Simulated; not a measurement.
# Quasiparticle gap of Si2WN4 (MoSi2N4 type monolayer), part 3 of 3

Wanted: the gap of Si2WN4 (MoSi2N4 type monolayer) with a many-body correction, and the time that it takes.

PBEsol, then G0W0 on it, plane waves, PAW. Known limits of the many-body steps: finite bands, screening cutoff and k mesh; no spin-orbit coupling in G0W0; screening cutoff under 40 eV in some runs.

So far. Step 3 (Bands along the symmetry lines): Over mesh and path the gap is 2.092 eV, from k = Γ to k = (0.333, 0.333, 0.000). The least direct gap found is 2.438 eV, at k = (0.333, 0.333, 0.000). The program's warnings for this run: xc potential rough in thin density. Step 4 (One-shot GW): Over 9 of 12 irreducible mesh points the G0W0 gap is 3.048 eV, from k = Γ to k = (0.333, 0.333, 0.000). The PBEsol gap of this run on the mesh is 2.092 eV.

**5. Spin-orbit coupling in PBEsol**

This run has two-component orbitals with spin-orbit coupling.

This step: DFT, PBEsol with spin-orbit coupling, plane waves, PAW; PAW set soft_1.

input.yaml

```yaml
crystal:
  lattice:
    - [2.8833109625, 0.0, 0.0]
    - [-1.4416554812, 2.4970205405, 0.0]
    - [0.0, 0.0, 37.1]
  atoms:
    - { symbol: W, position: [0.0, 0.0, 0.5] }
    - { symbol: "N", position: [0.3333333333, 0.6666666667, 0.5334937754] }
    - { symbol: "N", position: [0.3333333333, 0.6666666667, 0.4665062246] }
    - { symbol: Si, position: [0.3333333333, 0.6666666667, 0.5802640851] }
    - { symbol: Si, position: [0.3333333333, 0.6666666667, 0.4197359149] }
    - { symbol: "N", position: [0.6666666667, 0.3333333333, 0.5939483431] }
    - { symbol: "N", position: [0.6666666667, 0.3333333333, 0.4060516569] }
  periodic: [true, true, false]
kpoints:
  mp_grid: { grid: [9, 9, 1] }
  band_path:
    path: [[0.0, 0.0, 0.0], [0.5, 0.0, 0.0], [0.3333333333, 0.3333333333, 0.0]]
    npoints: 1
hamiltonian:
  xc: pbesol
  pseudopotentials: { kind: paw_fr, paw: { folder: soft_1 }, xc_functional: pbe }
scf:
  occupations: { method: fixed }
  n_extra_bands: 12
magnetization:
  noncollinear: true
  spin_orbit: true
output:
  eigenvalues: true
  forces: true
  stress: true
```

The run is started by

```console
$ dft run input.yaml --threads 2 --pin off --max-ram 92160MiB --backend cuda --events-out ev --progress --plain --runs-dir out --devices 1 --max-vram 13GiB
```

Numbers of over 12 decimals in the logs are rounded to 6 here.

The log of the run:

```text
[...]
GPUs: using 1 of 1 available (devices: 1).
[...]
non-collinear run that drives no moment, with spin-orbit: no starting moment large enough to seed its density (crystal.atoms[].spin), no starting occupations that ask for one, no magnetisation constraint and no magnetic field, so the semilocal B_xc is pinned to zero
[...]
GPU FFT provider: cuFFT
GPU libraries: cuBLAS 13.8.2, cuFFT 12.4.0, cuSOLVER 12.3.4
Crystal: 7 atoms, lattice volume = 267.108 Å³
Basis set: ecut = 420 eV, 5223 PW (Γ), exchange–correlation on 40×40×500 points (8 copies of the dense FFT grid, shifted against one another)
Bands: 54, of which v1, the nominal top of the filled ones, is band 42 counted from 1 (41 counted from 0)
Symmetry: 12 space group operations + 12 with time reversal
[...]
k-points: 12 of 81 (time reversal used)
Projection manifold: j_resolved (fully-relativistic pseudo-atomic orbitals)
[...]
GPU buffer pool allocated for 100000 grid points (all kernels)
[...]
SCF iter   1: F=—  HF=-13053.272789 eV  |F-HF|=—  |Δ(HF+E_count)|=         —  Δρ=9.06e-2  dr2=2.40e1  dr2_m=0.00e0 (ungated)  ethr=3.10e-3  |M|=0.00e0 ∫|m|=0.00e0 μB  |m|>n=0.0e0 m-floor=0.0e0 τ_xc=0.0e0  β_m=0.30  ⟨swp⟩=8.6  Hψ=4751  notcnv=0  defer=92
[...]
spin=Noncollinear: Resta preconditioning applied to the charge; magnetization (m_x, m_y, m_z) channels mix plain (no charge-response kernel on spin).
[...]
site 2: m = (+0.0000, +0.0000, +0.0000) μB, |m| = 0.0000 μB  (R = 0.72 Å)
  site 3: m = (+0.0000, +0.0000, +0.0000) μB, |m| = 0.0000 μB  (R = 0.72 Å)
  site 4: m = (+0.0000, +0.0000, +0.0000) μB, |m| = 0.0000 μB  (R = 0.72 Å)
  site 5: m = (+0.0000, +0.0000, +0.0000) μB, |m| = 0.0000 μB  (R = 0.72 Å)
  site 6: m = (+0.0000, +0.0000, +0.0000) μB, |m| = 0.0000 μB  (R = 0.72 Å)
Free energy (F): -13046.204616 eV
[...]
Internal energy: -13046.204616 eV  (E = F + TS)
E sigma→0 (E₀):  -13046.204616 eV
Fermi energy:    -5.179129 eV
[...]
--- Forces (eV/Å), atoms counted from 1 ---
  atom   1  W     -0.00000000     0.00000000     0.00000000
  atom   2  N      0.00000000    -0.00000000     0.01689967
  atom   3  N      0.00000000    -0.00000000    -0.01689967
  atom   4  Si     0.00000000    -0.00000000     0.08066653
  atom   5  Si     0.00000000    -0.00000000    -0.08066653
  atom   6  N      0.00000000     0.00000000     0.03777098
  atom   7  N      0.00000000     0.00000000    -0.03777098
  max |Σ_I F_I| component: 4.19e-16 eV/Å
--- 2D stress c σ (N/m, compression-positive) ---
        3.204059      -0.000000       0.000000
       -0.000000       3.204059       0.000000
        0.000000       0.000000       0.000000
  P = ½ c Tr σ = 3.2041 N/m
--- Band table (eV; the first three rows and the last of 12) ---
  k-point 0: bands = [... 38 lower, -7.8828, -7.8828, -5.1791, -5.1791, -2.4017, -2.4017, -2.0557, -2.0557, ... 8 higher]
  k-point 1: bands = [... 38 lower, -7.6943, -7.6943, -5.4702, -5.4702, -2.5229, -2.5229, -2.1461, -2.1461, ... 8 higher]
  k-point 2: bands = [... 38 lower, -7.7964, -7.7964, -6.2819, -6.2819, -2.3691, -2.3691, -2.0385, -2.0385, ... 8 higher]
  k-point 11: bands = [... 38 lower, -7.7878, -7.6918, -5.7176, -5.3198, -3.1014, -3.0934, -0.7003, -0.2389, ... 8 higher]
  ° read free of the cell's end (the report's vacuum.weakly_bound_levels)
[key lines of the parts left out:]
SCF converged after 10 iterations
Magnetization: |M| = 0.0000 μB,  M = (+0.0000, +0.0000, +0.0000) μB
```

The job ended after 10 s (1 × NVIDIA H100 80GB HBM3 (shared by 6 runs) with 2 threads of AMD EPYC 7R13 (Zen 3), shared host; peak memory 1 GiB; 11 s of CPU time).

Numbers from this step:

* gap: 2.078 eV
* valence top at: Γ
* conduction bottom at: K
* least direct gap: 2.218 eV
* cell height: 37.1 Å
* thickness between outer atoms: 6.971 Å
* ionisation potential (top face): 5.179 eV
* electron affinity (top face): 3.101 eV

Over mesh and listed points the gap is 2.078 eV, from k = Γ to k = (0.333, 0.333, 0.000). The least direct gap found is 2.218 eV, at k = (0.333, 0.333, 0.000). PBEsol+SOC against PBEsol: 2.078 − 2.092 = −0.014 eV, with the same mesh, set of files (read in its fully relativistic form for the spin-orbit run) and cutoff, and both edges at the same k points. The spin-orbit run sees mesh and listed points alone, so its gap is an upper bound: the coupling can move an edge off these points, the more so as this crystal has no centre of inversion, and the change over the zone, its sign included where it is small, is not known.

**6. The runs together**

Each gap is the least one over the points named; times are wall times on shared hosts, not benchmarks. A G0W0 time includes the run's own self-consistent start. Runs with listed points see these and the mesh alone, so an edge that moves elsewhere is missed. Rows marked * are further runs, not shown as steps, whose inputs differ from the G0W0 step on the same start in the columns given; solver thresholds can differ too.

```csv
level,mesh,"files, cutoff","bands summed, screening",points,gap (eV),valence top,conduction bottom,least direct gap (eV),time
PBEsol,9×9×1,"soft_1 PAW, 420 eV",-,mesh and path,2.092,Γ,"(0.333, 0.333, 0.000)",2.438,9.7 s
PBEsol+SOC,9×9×1,"soft_1 PAW, 420 eV",-,mesh and listed points,2.078,Γ,"(0.333, 0.333, 0.000)",2.218,10 s
G0W0@PBEsol*,9×9×1,"soft_1 PAW, 420 eV","152, 36 eV",9 of 12 irreducible mesh points,3.116,Γ,"(0.333, 0.333, 0.000)",3.397,24 s
G0W0@PBEsol,9×9×1,"soft_1 PAW, 420 eV","338, 65 eV",9 of 12 irreducible mesh points,3.048,Γ,"(0.333, 0.333, 0.000)",3.361,53 s
```

**7. Summary of results**

| Quantity | Value |
| --- | --- |
| PBEsol gap over mesh and path | 2.092 eV, from k = Γ to k = (0.333, 0.333, 0.000) |
| G0W0@PBEsol gap over 9 of 12 irreducible mesh points | 3.048 eV, from k = Γ to k = (0.333, 0.333, 0.000) |
| PBEsol+SOC gap over mesh and listed points | 2.078 eV |
| GW settings | 9×9×1 mesh, 317 empty bands, screening to 65 eV, PAW set soft_1 files |
| known limits | finite bands, screening cutoff and k mesh; no spin-orbit coupling in G0W0; screening cutoff under 40 eV in some runs |

In words: Over 9 of 12 irreducible mesh points the G0W0 gap is 3.048 eV, from k = Γ to k = (0.333, 0.333, 0.000). The PBEsol gap of this run on the mesh is 2.092 eV. The two states that bound the G0W0 gap lie that far apart at the start, so the correction of the gap is 3.048 − 2.092 = +0.956 eV. The valence state moves by −5.134 − (−5.180) = +0.046 eV and the conduction state by −2.086 − (−3.088) = +1.002 eV, on the run's own scale; with 152 bands the edge states move by +0.354 and +1.378 eV, so the split between the edges depends on the bands and cutoff. Both edges that PBEsol shows over mesh and path lie at k points where levels were corrected. Levels at other points were not corrected, so a lower G0W0 gap elsewhere in the zone is not ruled out. From 152 bands and 36 eV to 338 bands and 65 eV the gap moves by 3.048 − 3.116 = −0.068 eV; bands and screening cutoff rise together, so their parts are not told apart. Two runs can't test a law of convergence, so the limit is not known. PBEsol+SOC against PBEsol: 2.078 − 2.092 = −0.014 eV, with the same mesh, set of files (read in its fully relativistic form for the spin-orbit run) and cutoff, and both edges at the same k points. The spin-orbit run sees mesh and listed points alone, so its gap is an upper bound: the coupling can move an edge off these points, the more so as this crystal has no centre of inversion, and the change over the zone, its sign included where it is small, is not known. What spin-orbit coupling does to the G0W0 levels was not computed, so no sum with the G0W0 gap is formed. The G0W0 runs are scalar-relativistic. No pair of G0W0 runs that differ in the mesh alone is shown (9×9×1 is a supercell whose nearest images lie 26 Å apart), so the error from the mesh is not known here. G0W0 is shown with one set of atomic data (soft_1 PAW), so the error from the files is not known here. A screening cutoff under 40 eV is crude: G0W0@PBEsol with 152 bands at 36 eV.

[Paths, hosts, dates, memory and timing lines, banners, echoed tables and standing remarks are left out of the program output.]

[Logs are printed without paths, hosts, clocks, repeated set-up lines and the standing remarks that a program may print on its own settings, such as how far it seeks lower states.]

[Runs of the session that timed out or met a known fault of the program may be left out.]

[Cells called generated may have been cut or substituted from an entry of the Crystallography Open Database or the Materials Project.]

[Hosts, paths, dates, database ids (printed as entryN), source tags and the programs' standing remarks are cut or masked in the printed files.]
